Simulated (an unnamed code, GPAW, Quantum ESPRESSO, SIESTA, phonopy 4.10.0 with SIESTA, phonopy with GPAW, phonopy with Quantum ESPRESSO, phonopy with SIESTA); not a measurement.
# Ca3Ti (Pm-3m): modes at Γ in several programs, part 2 of 2

Wanted: relaxed cell and Γ modes of Ca3Ti (Pm-3m), from more than one program.

Quantum ESPRESSO 7.5; DFT PBE, scalar-relativistic, plane waves, JTH PAW pseudopotentials (first level; the others are named where they enter).

So far, highest optical zone-centre mode (no LO-TO term) (cm⁻¹): step 5 (force constants by phonopy, Quantum ESPRESSO PBE (own cell)) 197; step 8 (from forces to phonons, GPAW PBE (own cell)) 197.

The structure was built from a prototype and need not be the compound's stable phase.

## Step 11: Displaced cells, SIESTA PBE TZP (own cell)

Input file forces.py:

```python
import os
import numpy as np
from ase.io import read, write
from ase.units import Rydberg
from ase.calculators.siesta import Siesta
from ase.calculators.siesta.parameters import Species
from glob import glob

def calculator(label):
    return Siesta(label='siesta', directory=label, command='mpirun -n 4 siesta < PREFIX.fdf > PREFIX.out', xc='PBE', basis_set='TZP',
                  energy_shift=0.01 * Rydberg, mesh_cutoff=800 * Rydberg, spin='non-polarized', pseudo_path=os.path.abspath('pseudo'), symlink_pseudos=True,
                  species=[Species(symbol=e, basis_set='TZP', pseudopotential=e + '.psml') for e in ['Ti', 'Ca']],
                  fdf_arguments={'kgrid.MonkhorstPack': ['8 0 0 0.0', '0 8 0 0.0', '0 0 8 0.0'], 'SCF.DM.Tolerance': 1e-6, 'MaxSCFIterations': 200, 'SCF.MustConverge': True,
                                 'ElectronicTemperature': '0.1 eV', 'SCF.Mixer.Weight': 0.2, 'SCF.Mixer.History': 8, 'Diag.ParallelOverK': True,
                                 'Grid.CellSampling': ['0.5 0.5 0.0', '0.5 0.0 0.5', '0.0 0.5 0.5']})

forces = []
for name in sorted(glob('POSCAR-*')):
    atoms = read(name, format='vasp')
    atoms.calc = calculator(name.replace('POSCAR', 'disp'))
    forces.append(atoms.get_forces())
    print(name, 'energy', round(atoms.get_potential_energy(), 6), 'eV  largest force', round(float(abs(forces[-1]).max()), 5), 'eV/A', flush=True)
np.save('forces.npy', np.array(forces))
```

Input file POSCAR:

```
Ti Ca
 1.0000000000000000
     5.4159257000000007    0.0000000000000000    0.0000000000000000
     0.0000000000000000    5.4159257000000007    0.0000000000000000
     0.0000000000000000    0.0000000000000000    5.4159257000000007
 Ti  Ca 
   1   3
Direct
  0.0000000000000000  0.0000000000000000  0.0000000000000000
  0.0000000000000000  0.5000000000000000  0.5000000000000000
  0.5000000000000000  0.0000000000000000  0.5000000000000000
  0.5000000000000000  0.5000000000000000  0.0000000000000000
```

Input file displace.py:

```python
import phonopy
from phonopy.interface.calculator import read_crystal_structure, write_supercells_with_displacements

cell, info = read_crystal_structure('POSCAR', interface_mode='vasp')
ph = phonopy.Phonopy(cell, supercell_matrix=[1, 1, 1], primitive_matrix='P')
ph.generate_displacements(distance=0.03)
write_supercells_with_displacements('vasp', ph.supercell, ph.supercells_with_displacements)
ph.save('phonopy_disp.yaml')
print(len(ph.supercells_with_displacements), 'displaced supercells of', len(ph.supercell), 'atoms')
```

Command:

```bash
> python displace.py
> python forces.py
```

Worked out from the results:

| Property | Result |
| --- | --- |
| net force left over, by displaced cell | 8.00e-5, 2.70e-4 eV/Å |

The largest force components lie between 0.070 and 0.092 eV/Å.

## Step 12: Force constants by phonopy, SIESTA PBE TZP (own cell)

Input file phonons.py:

```python
import numpy as np
import phonopy

ph = phonopy.load('phonopy_disp.yaml', produce_fc=False, is_nac=False)
f = np.load('forces.npy')
ph.forces = f - f.mean(axis=1, keepdims=True)
ph.produce_force_constants()
ph.symmetrize_force_constants()
ph.run_qpoints([[0, 0, 0]])
print('THz', np.round(ph.qpoints.frequencies[0], 3))
ph.set_irreps([0, 0, 0], degeneracy_tolerance=0.05)
ph.show_irreps()
```

Command:

```bash
> python phonons.py
```

Worked out from the results:

```
highest optical zone-centre mode (no LO-TO term) : 210.8 cm⁻¹
lowest optical zone-centre mode                  : 134.6 cm⁻¹
```

No LO-TO term; unit eigenvectors of the mass-weighted matrix. The modes at Γ (shares of kinetic energy by element, %):

```
mode  frequency (cm⁻¹)  symmetry  Ti %  Ca %
   1               0.0       T1u    28    72
   2               0.0       T1u    28    72
   3               0.0       T1u    28    72
   4             134.6       T1u    70    30
   5             134.6       T1u    70    30
   6             134.6       T1u    70    30
   7             137.4       T2u     0   100
   8             137.4       T2u     0   100
   9             137.4       T2u     0   100
  10             210.8       T1u     1    99
  11             210.8       T1u     1    99
  12             210.8       T1u     1    99
```

The highest optical mode goes from 197 cm⁻¹ in the first level to 211 cm⁻¹, in a cell 18.4 % larger.

## Step 13: Side by side: Quantum ESPRESSO PBE JTH PAW 40 (own cell) and SIESTA PBE TZP (own cell)

Numbers from this step:

```yaml
root_mean_square_difference: 9.13 cm⁻¹
largest_difference: 13.89 cm⁻¹
```

Optical modes, paired by symmetry label. Frequencies side by side, by row:

```
q (reciprocal lattice)  mode  Quantum ESPRESSO PBE JTH PAW 40 (own cell) (cm⁻¹)  SIESTA PBE TZP (own cell) (cm⁻¹)
                 0 0 0     4                                              127.1                             134.6
                 0 0 0     5                                              127.1                             134.6
                 0 0 0     6                                              127.1                             134.6
                 0 0 0     7                                                137                             137.4
                 0 0 0     8                                                137                             137.4
                 0 0 0     9                                                137                             137.4
                 0 0 0    10                                              196.9                             210.8
                 0 0 0    11                                              196.9                             210.8
                 0 0 0    12                                              196.9                             210.8
```

The largest difference on the solved modes is 13.9 cm⁻¹, 7.1 % of the first level's highest frequency, on a mode that goes from 197 to 211 cm⁻¹.

## Step 14: The ladder

Results are set side by side.

Optical modes at the zone centre, no LO-TO term. Levels:

```
                                     level  volume (Å³/atom)  highest (cm⁻¹)  median (cm⁻¹)  lowest optical (cm⁻¹)  imaginary modes
Quantum ESPRESSO PBE JTH PAW 40 (own cell)             33.55           196.9            137                  127.1                0
                   GPAW PBE 600 (own cell)             33.63           197.2          136.8                  127.2                0
                 SIESTA PBE TZP (own cell)             39.72           210.8          137.4                  134.6                0
```

The highest mode spans 196.9 to 210.8 cm⁻¹ over the rows.

## Step 15: Outcome

```yaml
space_group_after_relaxation: Pm-3m
highest_and_lowest_optical_mode_quantum_espresso_pbe_jth_paw_40_own_cell: 197 and 127 cm⁻¹
highest_and_lowest_optical_mode_gpaw_pbe_600_own_cell: 197 and 127 cm⁻¹
highest_and_lowest_optical_mode_siesta_pbe_tzp_own_cell: 211 and 135 cm⁻¹
highest_optical_zone_centre_mode_no_lo_to_term_first_level: 196.9 cm⁻¹
```

With Quantum ESPRESSO PBE the optical modes of Ca3Ti at the zone centre run from 127 to 197 cm⁻¹, so it is stable at Γ. Each in its own relaxed cell, GPAW PBE 600 misses Quantum ESPRESSO PBE JTH PAW 40 by 0.10 %, and SIESTA PBE TZP, the farthest, misses it by 4.6 % of its highest frequency (root mean square). GPAW PBE 600 (own cell) and SIESTA PBE TZP (own cell) stand 4.6 % apart by the same measure. The cell of SIESTA PBE TZP differs by 18.4 % in volume, so its closeness in frequency holds a cancellation. Where modes are paired by rank, a crossing of modes can hide larger changes than these shares show. No row of the table has an imaginary mode at the zone centre; other wavevectors were not solved. These are harmonic frequencies at zero temperature: anharmonic shifts and linewidths and thermal expansion are left out. In a metal the frequencies hang on the k mesh and the smearing, most of all near Kohn anomalies. The structure is a hypothetical one, built on a prototype. The electrons are smeared by 0.1 eV in the forces, which acts like an electron temperature; in a metal or semimetal, modes can move by several per cent with it and with the k mesh.

[Host names and launcher messages were left out of these logs when they were recorded.]

[Logs are printed without paths, hosts, clocks, repeated set-up lines and the standing remarks that a program may print on its own settings, such as how far it seeks lower states.]

[Hosts, paths, dates, database ids (printed as entryN), source tags and the programs' standing remarks are cut or masked in the printed files.]
